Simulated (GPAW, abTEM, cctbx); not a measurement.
# VRu: the scripts behind a bonding study

Short scripts, each with its output. The structure was built from the caesium chloride structure type, with a starting volume within about 10 % of a database entry's, and then relaxed; it need not be the stable form.

**1. Relax the structure**

```text
cell
1.0
     2.879796565    0.000000000    0.000000000
     0.000000000    2.879796565    0.000000000
     0.000000000    0.000000000    2.879796565
V Ru
1 1
Direct
0.000000000 0.000000000 0.000000000
0.500000000 0.500000000 0.500000000
```

```python
from ase.constraints import FixSymmetry
from ase.filters import FrechetCellFilter
from ase.io import read, write
from ase.optimize import BFGS
from ase.parallel import parprint
from gpaw import GPAW, PW, FermiDirac

atoms = read("start.vasp")
atoms.set_initial_magnetic_moments([2, 0])
atoms.set_constraint(FixSymmetry(atoms))
atoms.calc = GPAW(mode=PW(570), xc="PBE", kpts={"size": (7, 7, 7), "gamma": True},
                 occupations=FermiDirac(0.1), maxiter=120, symmetry={"tolerance": 1e-5}, txt="relax.txt")
BFGS(FrechetCellFilter(atoms), maxstep=0.15).run(fmax=0.03, steps=40)
parprint("cell  %.4f %.4f %.4f  %.2f %.2f %.2f" % tuple(atoms.cell.cellpar()))
parprint("volume %.3f A^3, largest force %.3f eV/A, largest stress %.2f GPa" % (atoms.get_volume(), abs(atoms.get_forces()).max(), 160.218 * abs(atoms.get_stress()).max()))
atoms.set_constraint()
write("relaxed.vasp", atoms, direct=True)
```

```console
$ OMP_NUM_THREADS=1 mpirun -n 4 gpaw python run.py > gpaw.log
```

```text
      Step        Energy          fmax
BFGS:    0      -18.061974        3.224271
BFGS:    1      -18.381381        1.404623
BFGS:    2      -18.466831        0.184532
BFGS:    3      -18.468673        0.013817
cell  3.0078 3.0078 3.0078  90.00 90.00 90.00
volume 27.212 A^3, largest force 0.000 eV/A, largest stress 0.16 GPa
```

Time: 25 s on 4 cores of Arm Neoverse V1 (shared host), peak memory 0.75 GiB.

**2. Build the all-electron density and subtract free atoms**

```text
cell
1.0
     3.007823310    0.000000000    0.000000000
     0.000000000    3.007823310    0.000000000
     0.000000000    0.000000000    3.007823310
Ru V
1 1
Direct
0.500000000 0.500000000 0.500000000
0.000000000 0.000000000 0.000000000
```

```python
import numpy as np
from ase.io import read
from ase.units import Bohr
from gpaw import GPAW, PW, FermiDirac
from gpaw.calculator import GPAW as OldGPAW
from gpaw.mpi import serial_comm, world
from scipy.special import erfc
from scipy.spatial import cKDTree

atoms = read("cell.vasp")
atoms.set_initial_magnetic_moments([0, 2])
atoms.calc = GPAW(mode=PW(450), xc="PBE", kpts={"size": (8, 8, 8), "gamma": True},
                 occupations=FermiDirac(0.1), maxiter=120, symmetry={"tolerance": 1e-5}, txt="scf.txt")
atoms.get_potential_energy()
rho = atoms.calc.get_all_electron_density(gridrefinement=2)
moments = atoms.get_magnetic_moments() if atoms.calc.get_number_of_spins() == 2 else np.zeros(len(atoms))
total = atoms.get_magnetic_moment() if moments.any() else 0.0
if world.rank == 0:
    free = OldGPAW(mode=PW(450), xc="PBE", txt=None, communicator=serial_comm)
    neutral = atoms.copy()
    neutral.set_initial_magnetic_moments(None)
    free.initialize(neutral)
    free.set_positions(neutral)
    drho = rho - free.get_all_electron_density(gridrefinement=2)
    # GPAW starts from confined atoms: exchange their smooth part for that of the datasets' free atoms
    h = np.stack(np.meshgrid(*[np.fft.fftfreq(n, 1 / n) for n in drho.shape], indexing="ij"), -1)
    gabs = np.linalg.norm(h @ atoms.cell.reciprocal(), axis=-1)
    tails = np.fft.fftn(free.get_pseudo_density(gridrefinement=2))
    g, form, v0 = np.linspace(0, gabs.max(), 1500), {}, 0
    for e in set(atoms.symbols):
        idx = atoms.symbols.search(e)
        d = free.setups[idx[0]].data
        r, w = d.rgd.r_g * Bohr, d.rgd.r_g**2 * d.rgd.dr_g
        j0 = np.sinc(2 * g[:, None] * r)
        smooth = sum(f * p**2 for f, p in zip(d.f_j, d.phit_jg)) + np.sqrt(4 * np.pi) * d.nct_g
        full = sum(f * p**2 for f, p in zip(d.f_j, d.phi_jg)) + np.sqrt(4 * np.pi) * d.nc_g
        phase = sum(np.exp(-2j * np.pi * h @ s) for s in atoms.get_scaled_positions()[idx])
        tails -= np.interp(gabs, g, j0 @ (smooth * w)) * phase * drho.size / atoms.get_volume()
        form[e] = j0 @ (full * w)
        v0 += 2 * np.pi / 3 * 14.3996 * (full * w * r**2).sum() * len(idx)  # V A^3
    tails *= 0.5 * erfc((gabs - 1.8) / 0.25)  # the tails differ at long wavelengths alone
    drho += np.fft.ifftn(tails).real  # crystal minus superposed spherical free atoms
    np.save("drho.npy", drho)
    dv = atoms.get_volume() / drho.size
    print("grid", drho.shape, " electrons %.3f" % (rho.sum() * dv), " moved by bonding %.3f e" % (abs(drho).sum() * dv / 2))
    pts = np.indices(drho.shape).reshape(3, -1).T / drho.shape @ atoms.cell
    shifts = (np.indices((3, 3, 3)).reshape(3, -1).T - 1) @ atoms.cell
    images = (atoms.positions[None] + shifts[:, None]).reshape(-1, 3)
    dist, idx = cKDTree(images).query(pts, k=4)
    out = drho.ravel()[dist[:, 0] > 0.5]
    print("deformation density beyond 0.5 A of the nuclei: max %.3f, min %.3f e/A^3" % (out.max(), out.min()))
    tie = dist < dist[:, :1] + 1e-4
    q = -np.bincount((idx % len(atoms))[tie], (drho.ravel()[:, None] / tie.sum(1, keepdims=True) * tie)[tie], len(atoms)) * dv
    print("atom        x       y       z   Voronoi charge  moment")
    for a, s, c, m in zip(atoms, atoms.get_scaled_positions(), q, moments):
        print("%-2s%-3d %7.4f %7.4f %7.4f %10.3f %10.2f" % (a.symbol, a.index + 1, *s, c, m))
    np.savez("free.npz", g=g, **form)
    print("mean inner potential of superposed free atoms %.3f V" % (v0 / atoms.get_volume()))
    print("total magnetic moment %.3f muB" % total)
```

```console
$ OMP_NUM_THREADS=1 mpirun -n 4 gpaw python run.py > gpaw.log
```

```text
grid (30, 30, 30)  electrons 67.000  moved by bonding 0.580 e
deformation density beyond 0.5 A of the nuclei: max 0.072, min -0.503 e/A^3
atom        x       y       z   Voronoi charge  moment
Ru1    0.5000  0.5000  0.5000      0.108      -0.01
V 2    0.0000  0.0000  0.0000     -0.108       0.26
mean inner potential of superposed free atoms 30.450 V
total magnetic moment 0.280 muB
```

Time: 14 s.

**3. Fourier-transform the difference**

```python
from cctbx import adptbx, crystal, miller, xray
from cctbx.eltbx import tiny_pse
import numpy as np

cs = crystal.symmetry(unit_cell=(3.0078, 3.0078, 3.0078, 90, 90, 90), space_group_symbol='Hall: -P 4 2 3')  # Pm-3m
atoms = [  # label, site, U (iso, or U11 U22 U33 U12 U13 U23 in A^2), occupancy
    ("Ru1", (0.5, 0.5, 0.5), 0.0000, 1),
    ("V1", (0, 0, 0), 0.0000, 1),
]
xs = xray.structure(crystal_symmetry=cs)
for label, site, u, occ in atoms:
    u = adptbx.u_cif_as_u_star(cs.unit_cell(), u) if isinstance(u, tuple) else u
    xs.add_scatterer(xray.scatterer(label, site=site, u=u, occupancy=occ))
xs.scattering_type_registry(table="wk1995")
drho = np.load("drho.npy")
T = np.array([[1, 0, 0], [0, 1, 0], [0, 0, 1]])  # conventional axes in terms of the primitive ones
dF = np.fft.ifftn(drho) * 27.21178  # electrons a conventional cell, indexed by primitive hkl
ms = miller.build_set(cs, anomalous_flag=False, d_min=0.9).sort("resolution")
iam = ms.structure_factors_from_scatterers(xs, algorithm="direct").f_calc()
p1 = xs.expand_to_p1()
z = np.array([tiny_pse.table(sc.scattering_type).atomic_number() for sc in p1.scatterers()])
x = np.array(p1.sites_frac())
free = np.load("free.npz")
print("static structure factors of the conventional cell: F in electrons, V (Mott-Bethe) in volts")
print("   h  k  l      d  |F| table  |F| free   |F| DFT   change   |V| free  |V| DFT  change %")
for h, d, table in list(zip(ms.indices(), ms.d_spacings().data(), iam.data()))[:16]:
    df = dF[tuple(np.rint(np.linalg.solve(T, h)).astype(int))]
    phase = np.exp(2j * np.pi * x @ h)
    f = sum(np.interp(1 / d, free["g"], free[sc.scattering_type]) * p for sc, p in zip(p1.scatterers(), phase))
    fz = (z * phase).sum()
    c = 14.3996 * d * d / (np.pi * cs.unit_cell().volume())
    v0, v1 = abs(fz - f) * c, abs(fz - f - df) * c
    print("%4d%3d%3d %7.4f %9.3f %9.3f %9.3f %8.3f %9.3f %8.3f %8s" % (h + (d, abs(table), abs(f), abs(f + df), abs(f + df) - abs(f), v0, v1, "%.1f" % (100 * (v1 / v0 - 1)) if v0 > 0.02 else "-")))
```

```console
$ python run.py
```

```text
static structure factors of the conventional cell: F in electrons, V (Mott-Bethe) in volts
   h  k  l      d  |F| table  |F| free   |F| DFT   change   |V| free  |V| DFT  change %
   0  1  0  3.0078    18.914    18.906    18.768   -0.138     3.191    3.401      6.6
   0  1  1  2.1268    49.060    48.956    48.618   -0.338    13.748   14.006      1.9
   1  1  1  1.7366    16.084    16.119    16.090   -0.029     2.480    2.494      0.6
   0  2  0  1.5039    41.559    41.559    41.366   -0.193     9.692    9.766      0.8
   0  2  1  1.3451    14.620    14.655    14.688    0.033     1.934    1.924     -0.5
   1  2  1  1.2279    36.873    36.927    36.992    0.064     7.638    7.622     -0.2
   0  2  2  1.0634    33.654    33.725    33.797    0.071     6.338    6.325     -0.2
   1  2  2  1.0026    13.048    13.056    13.140    0.083     1.345    1.331     -1.0
   0  3  0  1.0026    13.048    13.056    13.039   -0.018     1.345    1.348      0.2
   0  3  1  0.9511    31.319    31.379    31.300   -0.079     5.428    5.440      0.2
   1  3  1  0.9069    12.521    12.506    12.533    0.027     1.177    1.173     -0.3
```

Time: 0.32 s on 1 core of Arm Neoverse V1 (shared host), peak memory 0.07 GiB.

**4. Propagate a plane wave with and without the bonding term**

```python
import abtem
import numpy as np
from ase.build import make_supercell
from ase.io import read

abtem.config.set({"dask.lazy": False, "fft": "fftw", "diagnostics.progress_bar": False})
M = [[0, 0, -1], [-1, 1, 0], [1, 1, 0]]  # rows: x, y and beam direction in the primitive cell's axes
unit = make_supercell(read("cell.vasp"), M)
unit.set_cell(list(unit.cell.lengths()) + [90, 90, 90], scale_atoms=True)
unit.positions[:, 2] += 0.5317  # keeps atomic planes off the slice boundaries
unit.wrap()
slab = unit * (2, 2, 144)
print(slab.get_chemical_formula(), "| box %.2f x %.2f x %.2f A" % tuple(slab.cell.lengths()))

# change of the potential by bonding, from the DFT deformation density (Poisson's equation term by term)
drho = np.load("drho.npy")
prim = read("cell.vasp")
h = np.stack(np.meshgrid(*[np.fft.fftfreq(n, 1 / n) for n in drho.shape], indexing="ij"), -1).reshape(-1, 3).astype(int)
g2 = ((h @ prim.cell.reciprocal()) ** 2).sum(1)
keep = (g2 > 0) & (g2 < 2.5**2)
shape = (86, 122, 28)
vg = np.zeros(shape, complex)
hm = h[keep] @ np.array(M).T
move = np.exp(-2j * np.pi * hm[:, 2] * (0.5317 / unit.cell[2, 2] - 0.5 / shape[2]))  # the same shift, sampled at mid-points
vg[tuple(hm.T % np.array(shape)[:, None])] = -14.3996 / np.pi * (np.fft.fftn(drho).ravel() / drho.size)[keep] / g2[keep] * move
dV = np.fft.ifftn(vg).real * vg.size
dV = dV.reshape(86, 122, 4, 7).mean(3) * unit.cell[2, 2] / 4  # V A, projected in each slice
dV = np.tile(dV.transpose(2, 0, 1), (144, 2, 2))


def build(atoms):
    p = abtem.Potential(atoms, gpts=(172, 244), slice_thickness=[slab.cell[2, 2] / 576] * 576,
                        parametrization="lobato", projection="infinite", exit_planes=48).build()
    p.array[:] += BONDING * dV
    return p


sigmas = {'Ru': 0.058, 'V': 0.065}  # r.m.s. displacement along each axis, A
u = np.array([sigmas[s] for s in slab.symbols])[:, None]
rng = np.random.default_rng(15)


def potentials():
    for _ in range(3):  # frozen phonons, one configuration at a time
        atoms = slab.copy()
        atoms.positions += u * rng.standard_normal((len(atoms), 3))
        atoms.wrap()
        yield build(atoms)


for label, BONDING in (("IAM", 0.0), ("DFT", 1.0)):
    print("=====", label)
    rng = np.random.default_rng(15)  # the same displacements for both
    potential = build(slab)
    print("grid", potential.gpts, "slices", potential.num_slices)
    thickness = potential.exit_thicknesses
    wave = abtem.PlaneWave(energy=200000)
    dp = np.mean([wave.multislice(p).diffraction_patterns(max_angle="valid").array for p in potentials()], axis=0)
    hkl = [(0, 0, 0), (0, 0, 1), (1, -1, 0), (1, -1, 1), (0, 0, 2), (1, -1, 2), (2, -2, 0)]
    nx, ny = dp.shape[-2:]
    print("intensity of each beam, fraction of the incident wave")
    print("  t (A)" + "".join("%9s" % " ".join(map(str, h)) for h in hkl) + "  diffuse    total")
    grid = np.zeros((nx, ny), bool)
    grid[nx // 2 % 2::2, ny // 2 % 2::2] = True
    for t, a in list(zip(thickness, dp))[1:]:
        idx = [np.rint(np.array(M) @ np.linalg.solve([[1, 0, 0], [0, 1, 0], [0, 0, 1]], h)).astype(int) for h in hkl]
        print("%7.1f" % t + "".join("%9.5f" % a[nx // 2 + i[0] * 2, ny // 2 + i[1] * 2] for i in idx) + "%9.4f%9.4f" % (a[~grid].sum(), a.sum()))
```

```console
$ python run.py
```

```text
Ru1152V1152 | box 6.02 x 8.51 x 612.53 A
===== IAM
grid (172, 244) slices 576
intensity of each beam, fraction of the incident wave
  t (A)    0 0 0    0 0 1   1 -1 0   1 -1 1    0 0 2   1 -1 2   2 -2 0  diffuse    total
   51.0  0.32711  0.02179  0.09636  0.01759  0.04433  0.02143  0.01018   0.0775   0.9941
  102.1  0.20760  0.08365  0.09051  0.01448  0.03031  0.01142  0.00866   0.1491   0.9887
  153.1  0.35990  0.03178  0.06877  0.00411  0.01446  0.01218  0.00662   0.2112   0.9838
  204.2  0.55940  0.00348  0.01777  0.00817  0.00141  0.00185  0.00154   0.2301   0.9813
  255.2  0.27719  0.03480  0.06142  0.00894  0.01807  0.00875  0.00692   0.2626   0.9772
  306.3  0.15745  0.06372  0.06588  0.00240  0.02679  0.01324  0.00664   0.2978   0.9738
  357.3  0.32078  0.01873  0.02519  0.00469  0.01583  0.00776  0.00567   0.3352   0.9695
  408.4  0.38383  0.00449  0.01351  0.00497  0.01055  0.00592  0.00109   0.3501   0.9663
  459.4  0.23536  0.03314  0.03909  0.00134  0.02103  0.00588  0.00588   0.3695   0.9627
  510.4  0.15738  0.02245  0.06060  0.00285  0.01565  0.01061  0.00424   0.3951   0.9590
  561.5  0.28030  0.00267  0.03432  0.00268  0.00584  0.00430  0.00432   0.4120   0.9557
  612.5  0.30085  0.00246  0.03028  0.00064  0.00570  0.00189  0.00169   0.4209   0.9529
===== DFT
grid (172, 244) slices 576
intensity of each beam, fraction of the incident wave
  t (A)    0 0 0    0 0 1   1 -1 0   1 -1 1    0 0 2   1 -1 2   2 -2 0  diffuse    total
   51.0  0.32563  0.02112  0.09554  0.01850  0.04344  0.02136  0.01031   0.0778   0.9940
  102.1  0.20593  0.08629  0.08766  0.01391  0.03056  0.01224  0.00905   0.1492   0.9887
  153.1  0.36610  0.03452  0.06155  0.00392  0.01524  0.01226  0.00661   0.2121   0.9837
  204.2  0.54570  0.00461  0.01602  0.00982  0.00204  0.00216  0.00170   0.2308   0.9812
  255.2  0.27051  0.04082  0.05451  0.00957  0.01749  0.00900  0.00694   0.2653   0.9769
  306.3  0.14957  0.06909  0.06183  0.00207  0.02607  0.01352  0.00684   0.3003   0.9735
  357.3  0.31835  0.02098  0.02271  0.00563  0.01433  0.00706  0.00541   0.3375   0.9692
  408.4  0.37298  0.00651  0.01257  0.00564  0.00974  0.00603  0.00120   0.3529   0.9659
  459.4  0.22984  0.03596  0.03715  0.00110  0.02006  0.00609  0.00593   0.3723   0.9623
  510.4  0.15671  0.02137  0.05686  0.00323  0.01652  0.01066  0.00434   0.3983   0.9585
  561.5  0.28196  0.00214  0.03027  0.00267  0.00637  0.00463  0.00416   0.4151   0.9552
  612.5  0.29773  0.00221  0.02730  0.00079  0.00621  0.00218  0.00188   0.4243   0.9523
```

Time: 47 s.

[Outputs are excerpts: Python notices, other lines and further rows are left out; steps that failed or that the build refused (PBEsol, TPSS) are not shown.]

[Logs are printed without paths, hosts, clocks, repeated set-up lines and the standing remarks that a program may print on its own settings, such as how far it seeks lower states.]
